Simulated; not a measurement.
## Mg on Re(0001): change of the work function

Wanted: Δφ(θ) for Mg/Re(0001), starting from the fcc site.

Calculated with an electronic-structure code; plane-wave DFT, PBE, built-in PAW, in the first sound run; inputs show where later runs differ.

### 1. The structure

The cell holds 4 atoms: 4 Re. Cell: a = 2.760 Å, b = 2.760 Å, c = 24.686 Å, α = 90.0°, β = 90.0°, γ = 60.0°. Vacuum lies along c.

### 2. The clean slab

The bare slab comes first, as the zero from which every change is counted. The two lowest layers are held at bulk places and the upper ones relax. The dipole correction removes the false field that a one-sided slab makes across the periodic vacuum, so each face gets a flat vacuum level of its own.

Input file input.yaml:

```yaml
crystal:
  lattice:
    - [2.76, 0.0, 0.0]
    - [1.38, 2.3902301144, 0.0]
    - [0.0, 0.0, 24.6861]
  atoms:
    - { symbol: Re, position: [0.6666666667, 0.6666666667, 0.3645776368] }
    - { symbol: Re, position: [0.0, 0.0, 0.4548592123] }
    - { symbol: Re, position: [0.6666666667, 0.6666666667, 0.5451407877] }
    - { symbol: Re, position: [0.0, 0.0, 0.6354223632] }
kpoints:
  mp_grid: { grid: [12, 12, 1] }
hamiltonian:
  xc: pbe
scf:
  occupations: { method: fermi_dirac, width: 0.1 }
  convergence: { dr2_threshold: 1.0e-08 }
efield:
  axis: 3
  dipole_correction: true
  ramp_position: 0.97
  ramp_width: 0.06
relax:
  f_tol: 0.02
  max_steps: 60
  constraints: [{ sites: [0, 1] }]
output:
  write_potential: true
  write_density: true
  volumetric_format: npy
```

Run with:

```console
$ dft run input.yaml --threads 4 --pin off --max-ram 12288MiB --backend cpu --events-out ev --progress --plain --runs-dir out
```

Numbers of over 12 decimals in the logs are rounded to 6 here.

What it wrote:

```text
Engine: dft, aarch64-unknown-linux-gnu
Pseudopotentials: kind: paw
Pseudopotential: Re, paw, valence charge 15, recommended cutoff 420 eV (normal), Re.paw
Functional definition: PBE
  parameter kappa = 0.804
  parameter beta = 0.066725
  exchange = pbe_x(kappa = kappa, mu = beta*pi^2/3)
  correlation = pbe_c(beta = beta)
Crystal: 4 atoms, lattice volume = 162.855 Å³
Basis set: ecut = 420 eV, 3161 PW (Γ), exchange–correlation on 40×40×360 points (8 copies of the dense FFT grid, shifted against one another)
Bands: 36, of which v1, the nominal top of the filled ones, is band 30 counted from 1 (29 counted from 0)
Symmetry: 6 space group operations
k-points: 19 of 144 (time reversal used)
Non-local potential: Re, projectors of the file, l = 0: 3, l = 1: 2, l = 2: 2, l = 3: 1
PAW form: soft (Blöchl's): semilocal exchange-correlation on the pseudo side does not see the compensation charge
PAW one-centre angular grid: Re, 590 points (default); XC on 64 Gauss nodes
Initial density: superposition of atomic densities (neutral atoms: chi_scale 0, normalization atom), corrected by the library's trained network
Initial wavefunctions: pseudopotential atomic-orbital guess
Functional: x = pbe(κ = 0.804, μ = 0.219515), c = pbe(β = 0.066725)
SCF iter   1: F=—  HF=-43470.073394 eV  |F-HF|=—  |Δ(HF+E_count)|=         —  Δρ=6.49e-3  dr2=3.96e-1  ethr=1.77e-3  p=0.000 e·Å  D=1.03e-14 V/Å  ΔV_dip=-0.00 eV  dr2_dipole=5.24e-8  V_vac-E_F(+/−)=5.13/5.13 eV  ⟨swp⟩=7.9  Hψ=3317  notcnv=0
efield: sawtooth ramp at fractional position 0.9700 (set: `efield.ramp_position`, or a place that a band, a saddle search or an elastic batch's reference lends), width 0.0600; the density the first Hamiltonian is built on has a dipole p = 0.000 e·Å; the dipole correction subtracts the counter field D = 1.03e-14 V/Å, which shifts the + side's vacuum level by -0.00 eV against the − side's; the planar-averaged density in the ramp window peaks in size at 1.2e-5 e/Å³
preconditioner: auto → LDOS  [metal: Δε(μ)=0.145 eV  Ē_g=4.940 eV  σ=0.100 eV  W_gap=0.31  n_scr=18 (ndim 8)  ℏωp=15.4 eV  f_vac=0.572  D(μ)=3.17/eV (n_scr^D=14)  β→1.0]
SCF iter   2: F=—  HF=-43470.065308 eV  |F-HF|=—  |Δ(HF+E_count)|=   8.09e-3  Δρ=2.70e-3  dr2=5.86e-2  ethr=6.60e-4  p=-0.000 e·Å  D=-1.86e-4 V/Å  ΔV_dip=0.00 eV  dr2_dipole=4.88e-7  V_vac-E_F(+/−)=5.02/5.01 eV  ⟨swp⟩=2.2  Hψ=1103  notcnv=0
SCF iter   3: F=—  HF=-43470.061205 eV  |F-HF|=—  |Δ(HF+E_count)|=   4.10e-3  Δρ=1.06e-3  dr2=7.02e-3  ethr=9.77e-5  p=0.000 e·Å  D=1.32e-4 V/Å  ΔV_dip=-0.00 eV  dr2_dipole=1.53e-8  V_vac-E_F(+/−)=5.08/5.09 eV  ⟨swp⟩=2.2  Hψ=1102  notcnv=0
SCF iter   4: F=—  HF=-43470.059919 eV  |F-HF|=—  |Δ(HF+E_count)|=   1.29e-3  Δρ=2.86e-4  dr2=2.30e-4  ethr=1.17e-5  p=0.000 e·Å  D=1.88e-5 V/Å  ΔV_dip=-0.00 eV  dr2_dipole=5.79e-8  V_vac-E_F(+/−)=5.07/5.07 eV  ⟨swp⟩=2.7  Hψ=1124  notcnv=0
SCF iter   5: F=—  HF=-43470.059973 eV  |F-HF|=—  |Δ(HF+E_count)|=   5.42e-5  Δρ=8.74e-5  dr2=3.61e-5  ethr=3.84e-7  p=0.000 e·Å  D=1.32e-5 V/Å  ΔV_dip=-0.00 eV  dr2_dipole=1.65e-8  V_vac-E_F(+/−)=5.07/5.07 eV  ⟨swp⟩=2.9  Hψ=1248  notcnv=0
SCF iter   6: F=—  HF=-43470.059975 eV  |F-HF|=—  |Δ(HF+E_count)|=   1.86e-6  Δρ=2.63e-5  dr2=2.08e-6  ethr=6.01e-8  p=0.000 e·Å  D=8.31e-6 V/Å  ΔV_dip=-0.00 eV  dr2_dipole=1.55e-9  V_vac-E_F(+/−)=5.07/5.07 eV  ⟨swp⟩=2.3  Hψ=954  notcnv=0
SCF iter   7: F=—  HF=-43470.059979 eV  |F-HF|=—  |Δ(HF+E_count)|=   3.62e-6  Δρ=7.26e-6  dr2=1.42e-7  ethr=3.46e-9  p=0.000 e·Å  D=1.99e-6 V/Å  ΔV_dip=-0.00 eV  dr2_dipole=4.95e-11  V_vac-E_F(+/−)=5.07/5.07 eV  ⟨swp⟩=2.7  Hψ=1234  notcnv=0
SCF iter   8: F=-43470.059979 eV  HF=-43470.059979 eV  |F-HF|=9.39e-9  |Δ(HF+E_count)|=   6.97e-8  Δρ=1.39e-6  dr2=4.80e-9  ethr=1.67e-11  p=0.000 e·Å  D=9.68e-7 V/Å  ΔV_dip=-0.00 eV  dr2_dipole=9.89e-13  V_vac-E_F(+/−)=5.07/5.07 eV  ⟨swp⟩=9.1  Hψ=5833  notcnv=0
SCF 1 converged in 8 iterations: F = -43470.059979 eV  dr2 = 4.80e-9
  greatest PAW one-centre occupation: 1.000 electrons in one spin orbital (limit 2), on the Re atom at site 1 (counted from 0), in its partial waves of l = 0
relax step   1: F+E_penalty+E_count = -43470.05997869 eV  Δ(F+E_penalty+E_count) = +0.000e0 eV  max|allowed force component| = 1.546e0 eV/Å  Δτ_max = 0.0000 Å  (8 SCF iters, accepted)
Initial density: handed on by an earlier stage of this run
Initial wavefunctions: those handed on with the density
SCF iter   1: F=—  HF=-43470.127336 eV  |F-HF|=—  |Δ(HF+E_count)|=         —  Δρ=1.40e-2  dr2=2.26e0  ethr=3.10e-3  p=0.000 e·Å  D=9.79e-7 V/Å  ΔV_dip=-0.00 eV  dr2_dipole=3.13e-1  V_vac-E_F(+/−)=5.18/5.18 eV  ⟨swp⟩=5.7  Hψ=2111  notcnv=0
efield: sawtooth ramp at fractional position 0.9700 (set: `efield.ramp_position`, or a place that a band, a saddle search or an elastic batch's reference lends), width 0.0600; the density the first Hamiltonian is built on has a dipole p = 0.000 e·Å; the dipole correction subtracts the counter field D = 9.79e-7 V/Å, which shifts the + side's vacuum level by -0.00 eV against the − side's; the planar-averaged density in the ramp window peaks in size at 3.6e-7 e/Å³
preconditioner: auto → LDOS  [metal: Δε(μ)=0.101 eV  Ē_g=5.134 eV  σ=0.100 eV  W_gap=0.24  n_scr=18 (ndim 8)  ℏωp=15.4 eV  f_vac=0.577  D(μ)=2.82/eV (n_scr^D=12)  β→1.0]
SCF iter   2: F=—  HF=-43470.142423 eV  |F-HF|=—  |Δ(HF+E_count)|=   1.51e-2  Δρ=1.25e-2  dr2=1.34e0  ethr=3.10e-3  p=0.018 e·Å  D=2.00e-2 V/Å  ΔV_dip=-0.49 eV  dr2_dipole=5.30e-2  V_vac-E_F(+/−)=4.64/5.13 eV  ⟨swp⟩=2.5  Hψ=1237  notcnv=0
SCF iter   3: F=—  HF=-43469.962914 eV  |F-HF|=—  |Δ(HF+E_count)|=   1.80e-1  Δρ=1.93e-3  dr2=1.22e-2  ethr=2.24e-3  p=0.011 e·Å  D=1.18e-2 V/Å  ΔV_dip=-0.29 eV  dr2_dipole=1.59e-3  V_vac-E_F(+/−)=4.89/5.18 eV  ⟨swp⟩=2.1  Hψ=1064  notcnv=0
SCF iter   4: F=—  HF=-43469.956766 eV  |F-HF|=—  |Δ(HF+E_count)|=   6.15e-3  Δρ=8.37e-4  dr2=2.31e-3  ethr=2.03e-5  p=0.011 e·Å  D=1.18e-2 V/Å  ΔV_dip=-0.29 eV  dr2_dipole=3.17e-5  V_vac-E_F(+/−)=4.89/5.18 eV  ⟨swp⟩=3.1  Hψ=1355  notcnv=0
SCF iter   5: F=—  HF=-43469.956567 eV  |F-HF|=—  |Δ(HF+E_count)|=   2.00e-4  Δρ=1.69e-4  dr2=1.88e-4  ethr=3.85e-6  p=0.011 e·Å  D=1.23e-2 V/Å  ΔV_dip=-0.30 eV  dr2_dipole=2.82e-5  V_vac-E_F(+/−)=4.88/5.18 eV  ⟨swp⟩=2.3  Hψ=1037  notcnv=0
SCF iter   6: F=—  HF=-43469.956576 eV  |F-HF|=—  |Δ(HF+E_count)|=   9.31e-6  Δρ=6.47e-5  dr2=1.48e-5  ethr=3.13e-7  p=0.011 e·Å  D=1.24e-2 V/Å  ΔV_dip=-0.31 eV  dr2_dipole=9.40e-7  V_vac-E_F(+/−)=4.88/5.18 eV  ⟨swp⟩=2.7  Hψ=1370  notcnv=0
[...]
SCF iter   4: F=—  HF=-43470.145122 eV  |F-HF|=—  |Δ(HF+E_count)|=   4.43e-4  Δρ=3.61e-4  dr2=2.53e-4  ethr=4.63e-6  p=0.006 e·Å  D=6.86e-3 V/Å  ΔV_dip=-0.17 eV  dr2_dipole=1.65e-5  V_vac-E_F(+/−)=4.96/5.13 eV  ⟨swp⟩=2.8  Hψ=1372  notcnv=0
SCF iter   5: F=—  HF=-43470.145169 eV  |F-HF|=—  |Δ(HF+E_count)|=   4.76e-5  Δρ=1.48e-4  dr2=2.69e-5  ethr=4.21e-7  p=0.006 e·Å  D=6.43e-3 V/Å  ΔV_dip=-0.16 eV  dr2_dipole=6.32e-7  V_vac-E_F(+/−)=4.96/5.12 eV  ⟨swp⟩=2.8  Hψ=1224  notcnv=0
SCF iter   6: F=—  HF=-43470.145203 eV  |F-HF|=—  |Δ(HF+E_count)|=   3.40e-5  Δρ=4.20e-5  dr2=6.04e-6  ethr=4.48e-8  p=0.006 e·Å  D=6.32e-3 V/Å  ΔV_dip=-0.16 eV  dr2_dipole=2.67e-7  V_vac-E_F(+/−)=4.97/5.12 eV  ⟨swp⟩=2.8  Hψ=1277  notcnv=0
SCF iter   7: F=—  HF=-43470.145204 eV  |F-HF|=—  |Δ(HF+E_count)|=   8.55e-7  Δρ=1.19e-5  dr2=2.21e-7  ethr=1.01e-8  p=0.006 e·Å  D=6.24e-3 V/Å  ΔV_dip=-0.15 eV  dr2_dipole=1.71e-8  V_vac-E_F(+/−)=4.97/5.12 eV  ⟨swp⟩=2.1  Hψ=978  notcnv=0
SCF iter   8: F=—  HF=-43470.145205 eV  |F-HF|=—  |Δ(HF+E_count)|=   3.92e-7  Δρ=3.38e-6  dr2=2.29e-8  ethr=3.68e-10  p=0.006 e·Å  D=6.22e-3 V/Å  ΔV_dip=-0.15 eV  dr2_dipole=1.07e-9  V_vac-E_F(+/−)=4.97/5.12 eV  ⟨swp⟩=2.9  Hψ=1409  notcnv=0
SCF iter   9: F=-43470.145205 eV  HF=-43470.145205 eV  |F-HF|=2.56e-9  |Δ(HF+E_count)|=   2.19e-8  Δρ=7.75e-7  dr2=2.00e-9  ethr=1.67e-11  p=0.006 e·Å  D=6.22e-3 V/Å  ΔV_dip=-0.15 eV  dr2_dipole=7.01e-11  V_vac-E_F(+/−)=4.97/5.12 eV  ⟨swp⟩=11.0  Hψ=5185  notcnv=0
SCF 3 converged in 9 iterations: F = -43470.145205 eV  dr2 = 2.00e-9
relax step   3: F+E_penalty+E_count = -43470.14520464 eV  Δ(F+E_penalty+E_count) = -8.523e-2 eV  max|allowed force component| = 1.071e-1 eV/Å  Δτ_max = 0.0714 Å  (9 SCF iters, accepted)
SCF iter   1: F=—  HF=-43470.149663 eV  |F-HF|=—  |Δ(HF+E_count)|=         —  Δρ=2.54e-3  dr2=6.39e-2  ethr=1.13e-3  p=0.006 e·Å  D=6.22e-3 V/Å  ΔV_dip=-0.15 eV  dr2_dipole=6.22e-3  V_vac-E_F(+/−)=4.97/5.12 eV  ⟨swp⟩=2.7  Hψ=1318  notcnv=0
efield: sawtooth ramp at fractional position 0.9700 (set: `efield.ramp_position`, or a place that a band, a saddle search or an elastic batch's reference lends), width 0.0600; the density the first Hamiltonian is built on has a dipole p = 0.006 e·Å; the dipole correction subtracts the counter field D = 6.22e-3 V/Å, which shifts the + side's vacuum level by -0.15 eV against the − side's; the planar-averaged density in the ramp window peaks in size at 1.2e-6 e/Å³
preconditioner: auto → LDOS  [metal: Δε(μ)=0.105 eV  Ē_g=4.965 eV  σ=0.100 eV  W_gap=0.26  n_scr=18 (ndim 8)  ℏωp=15.4 eV  f_vac=0.572  D(μ)=2.96/eV (n_scr^D=14)  β→1.0]
SCF iter   2: F=—  HF=-43470.148443 eV  |F-HF|=—  |Δ(HF+E_count)|=   1.22e-3  Δρ=1.78e-3  dr2=2.92e-2  ethr=1.06e-4  p=0.005 e·Å  D=5.72e-3 V/Å  ΔV_dip=-0.14 eV  dr2_dipole=2.04e-4  V_vac-E_F(+/−)=4.99/5.13 eV  ⟨swp⟩=1.9  Hψ=991  notcnv=0
SCF iter   3: F=—  HF=-43470.146764 eV  |F-HF|=—  |Δ(HF+E_count)|=   1.68e-3  Δρ=3.86e-4  dr2=1.39e-3  ethr=4.87e-5  p=0.005 e·Å  D=6.07e-3 V/Å  ΔV_dip=-0.15 eV  dr2_dipole=1.70e-4  V_vac-E_F(+/−)=4.98/5.13 eV  ⟨swp⟩=2.1  Hψ=893  notcnv=0
SCF iter   4: F=—  HF=-43470.146626 eV  |F-HF|=—  |Δ(HF+E_count)|=   1.37e-4  Δρ=1.03e-4  dr2=6.41e-5  ethr=2.32e-6  p=0.005 e·Å  D=6.01e-3 V/Å  ΔV_dip=-0.15 eV  dr2_dipole=3.53e-6  V_vac-E_F(+/−)=4.98/5.13 eV  ⟨swp⟩=2.7  Hψ=1136  notcnv=0
SCF iter   5: F=—  HF=-43470.146621 eV  |F-HF|=—  |Δ(HF+E_count)|=   5.20e-6  Δρ=2.92e-5  dr2=2.62e-6  ethr=1.07e-7  p=0.005 e·Å  D=6.04e-3 V/Å  ΔV_dip=-0.15 eV  dr2_dipole=2.12e-7  V_vac-E_F(+/−)=4.98/5.13 eV  ⟨swp⟩=2.7  Hψ=1160  notcnv=0
SCF iter   6: F=—  HF=-43470.146627 eV  |F-HF|=—  |Δ(HF+E_count)|=   5.67e-6  Δρ=1.21e-5  dr2=2.23e-7  ethr=4.37e-9  p=0.005 e·Å  D=6.08e-3 V/Å  ΔV_dip=-0.15 eV  dr2_dipole=2.48e-9  V_vac-E_F(+/−)=4.98/5.13 eV  ⟨swp⟩=2.6  Hψ=1043  notcnv=0
SCF iter   7: F=—  HF=-43470.146627 eV  |F-HF|=—  |Δ(HF+E_count)|=   4.52e-7  Δρ=3.64e-6  dr2=5.31e-8  ethr=3.72e-10  p=0.005 e·Å  D=6.11e-3 V/Å  ΔV_dip=-0.15 eV  dr2_dipole=1.70e-8  V_vac-E_F(+/−)=4.98/5.13 eV  ⟨swp⟩=2.8  Hψ=1205  notcnv=0
SCF iter   8: F=-43470.146627 eV  HF=-43470.146627 eV  |F-HF|=2.38e-9  |Δ(HF+E_count)|=   4.11e-8  Δρ=8.97e-7  dr2=3.70e-9  ethr=1.67e-11  p=0.006 e·Å  D=6.12e-3 V/Å  ΔV_dip=-0.15 eV  dr2_dipole=6.52e-10  V_vac-E_F(+/−)=4.98/5.13 eV  ⟨swp⟩=8.8  Hψ=5393  notcnv=0
SCF 4 converged in 8 iterations: F = -43470.146627 eV  dr2 = 3.70e-9
relax step   4: F+E_penalty+E_count = -43470.14662740 eV  Δ(F+E_penalty+E_count) = -1.423e-3 eV  max|allowed force component| = 1.947e-2 eV/Å  Δτ_max = 0.0250 Å  (8 SCF iters, accepted)
NSCF: frozen V_eff on 19 k-points
the band table was solved once a step of the walk had ended and its energy, with any forces and stress, was formed, with the checks that follow a solve (3202 applications of the Hamiltonian). They found nothing against the state; the energy, forces and stress were not computed again (output.eigenvalues in the input reference)
WARN: The input density's exchange-correlation potential varies sharply where the density is thin. Do not read a vacuum level from v_tot or v_xc, or from such a field of the output density. On a cell that repeats whose density bears no net charge and no dipole along the vacuum's axis use v_es (v_loc + v_h of the components); under efield.dipole_correction with no amplitude use v_es + v_field, which holds any external [...]
SCF converged after 8 iterations
Free energy (F): -43470.146627 eV
Harris-Foulkes:  -43470.146627 eV  (|F-HF|=2.38e-9)
Internal energy: -43470.042428 eV  (E = F + TS)
E sigma→0 (E₀):  -43470.094528 eV
Entropy (-TS):   -0.104200 eV (-26.050 meV/atom)
Fermi energy:    5.510319 eV
Dipole field:    D = 0.006161 V/Å  (p = 0.005545 e·Å, saw-weighted, corrected)
Work function:   Φ+ = 4.9767 eV   Φ− = 5.1288 eV
Levels:          The Fermi level and band energies are counted from a zero that moves with the ramp; work functions are not
--- Per-component energies (eV) ---
  E_band       = -1385.112363
  E_kinetic    = 2155.789993
  E_local      = -87633.757710  (includes V_loc(G=0)·N_el)
  E_nonlocal   = 197.172927
  E_hartree    = 42840.063874
  E_xc         = -1611.330172
  E_vxc        = -1210.279722  (∫ρ·V_xc dr)
  E_paw        = -34636.347583  (= ΣΔE_a)
  E_vpaw       = -574.148246  (= ΣTr[D̂ρ^β])
  E_aug_tail   = -0.000303  (compensation charges beyond the density's cutoff)
  E_efield     = 0.000017  (sawtooth field / dipole correction)
  E_vefield    = -0.007028  (∫n·V_field dr)
  E_ewald      = 35218.366528
  E_smearing   = -0.104200  (= −TS)
  E_closure    = -0.000000  (closes the sum)
  Σ components = -43470.146627   (vs F -43470.146627, Δ=0.00e0)
--- Forces (eV/Å), atoms counted from 1 ---
  atom   1  Re    -0.00000000     0.00000000     1.22923118
  atom   2  Re     0.00000000    -0.00000000    -1.19437278
  atom   3  Re    -0.00000000     0.00000000    -0.01947096
  atom   4  Re     0.00000000    -0.00000000    -0.01539453
  max |Σ_I F_I| component: 7.09e-6 eV/Å
--- Band table (eV; the first three rows and the last of 19) ---
  k-point 0: bands = [... 26 lower, 4.0297, 4.4145, 4.4145, 4.6328, 4.6328, 5.2406, 6.1823, 6.4245, ... 2 higher]
  k-point 1: bands = [... 26 lower, 4.2090, 4.3362, 4.4192, 4.6238, 4.8469, 5.2075, 5.5622, 6.3002, ... 2 higher]
  k-point 2: bands = [... 26 lower, 4.3759, 4.6367, 4.7630, 4.7857, 5.1375, 5.1799, 5.4499, 6.2599, ... 2 higher]
  k-point 18: bands = [... 26 lower, 4.0248, 4.0270, 4.0681, 5.3798, 6.3486, 7.7069, 7.9282, 8.0102, ... 2 higher]
--- Relaxed structure (4 steps of the walk, 3 accepted, 0 SCFs on fresh bases) ---
  F+E_penalty+E_count = -43470.14662740 eV   max|allowed force component| = 1.947e-2 eV/Å
  atoms:
    - { symbol: Re, position: [0.666667, 0.666667, 0.3645776368] }
    - { symbol: Re, position: [0.0, 0.0, 0.4548592123] }
    - { symbol: Re, position: [0.666667, 0.666667, 0.549008] }
    - { symbol: Re, position: [1.4746123130959944e-19, -2.949224626191985e-19, 0.634651] }
```

Elapsed: 12 s, on 4 threads of Arm Neoverse V2, shared host; peak memory 0.43 GiB.

The steps of the relaxation:

| step | energy less that of the first step (eV) | largest force component (eV/Å) |
| --- | --- | --- |
| 1 | 0.0000 | 1.5464 |
| 2 | 0.1034 | 2.7383 |
| 3 | -0.0852 | 0.1071 |
| 4 | -0.0866 | 0.0195 |

Relaxation step 2 was tried and not accepted.

Forces are held to the 6 operations that the run works with; a distortion that breaks them can't arise in this run.

The atoms that moved most (Å):

| atom | dx | dy | dz | length |
| --- | --- | --- | --- | --- |
| Re3 | 0.000 | 0.000 | 0.095 | 0.095 |
| Re4 | 0.000 | 0.000 | -0.019 | 0.019 |

Final coordinates:

```cif
data_structure
_symmetry_space_group_name_H-M 'P 1'
_symmetry_Int_Tables_number 1
_cell_length_a 2.7600
_cell_length_b 2.7600
_cell_length_c 24.6861
_cell_angle_alpha 90.000
_cell_angle_beta 90.000
_cell_angle_gamma 60.000
_cell_volume 162.86
loop_
_atom_site_label
_atom_site_type_symbol
_atom_site_fract_x
_atom_site_fract_y
_atom_site_fract_z
_atom_site_occupancy
Re1 Re 0.66667 0.66667 0.36458 1
Re2 Re 0.00000 0.00000 0.45486 1
Re3 Re 0.66667 0.66667 0.54901 1
Re4 Re 0.00000 0.00000 0.63465 1
```

This step gave:

* energy at zero smearing: -43470.0945 eV
* work function, upper face: 4.977 eV
* work function, lower face: 5.129 eV
* dipole along the normal: 0.005545 e·Å
* step between the vacuum levels: -0.1521 eV

Running mean over 2.2287 Å of the planar mean; the ramp of the sawtooth is left out. Electron's electrostatic potential energy less the Fermi level against z:

z (Å), electron's electrostatic potential energy less the Fermi level (eV) and a bar from the least value:
```
      3.5        5.1 ##############################
      4.0        5.1 ##############################
      4.5        5.1 ##############################
      5.0        5.1 ##############################
      5.5        5.1 ##############################
      6.0        5.0 ##############################
      6.5        4.7 #############################
      7.0        3.6 ############################
      7.5        0.1 ######################
      8.0       -6.1 #############
      8.5      -11.3 #####
      9.0      -13.0 ##
      9.5      -13.2 ##
     10.0      -13.3 ##
     10.5      -13.3 ##
     11.0      -13.4 ##
     11.5      -13.2 ##
     12.0      -12.5 ###
     12.5      -12.3 ####
     13.0      -12.8 ###
     13.5      -13.4 ##
     14.0      -14.1 #
     14.5      -14.6 
     15.0      -14.3 
     15.5      -13.4 ##
     16.0      -12.2 ####
     16.5       -8.2 ##########
     17.0       -1.9 ###################
     17.5        2.7 ##########################
     18.0        4.3 #############################
     18.5        4.8 #############################
     19.0        4.9 ##############################
     19.5        5.0 ##############################
     20.0        5.0 ##############################
     20.5        5.0 ##############################
     21.0        5.0 ##############################
     21.5        5.0 ##############################
```

The relaxation took 4 steps and lowered the energy by 0.087 eV; the largest force on the free atoms ends at 0.019 eV/Å.

The work function of the upper face is 4.98 eV.

(Part 1 of 5 ends here.)

[Logs are printed without paths, hosts, clocks, repeated set-up lines and the standing remarks that a program may print on its own settings, such as how far it seeks lower states.]

[Hosts, paths, dates, database ids (printed as entryN), source tags and the programs' standing remarks are cut or masked in the printed files.]

[Maps of the electrostatic potential energy from the program leave out the sawtooth potential of an applied field or a dipole correction, so their vacuum need not be flat; planar profiles and work functions include it.]
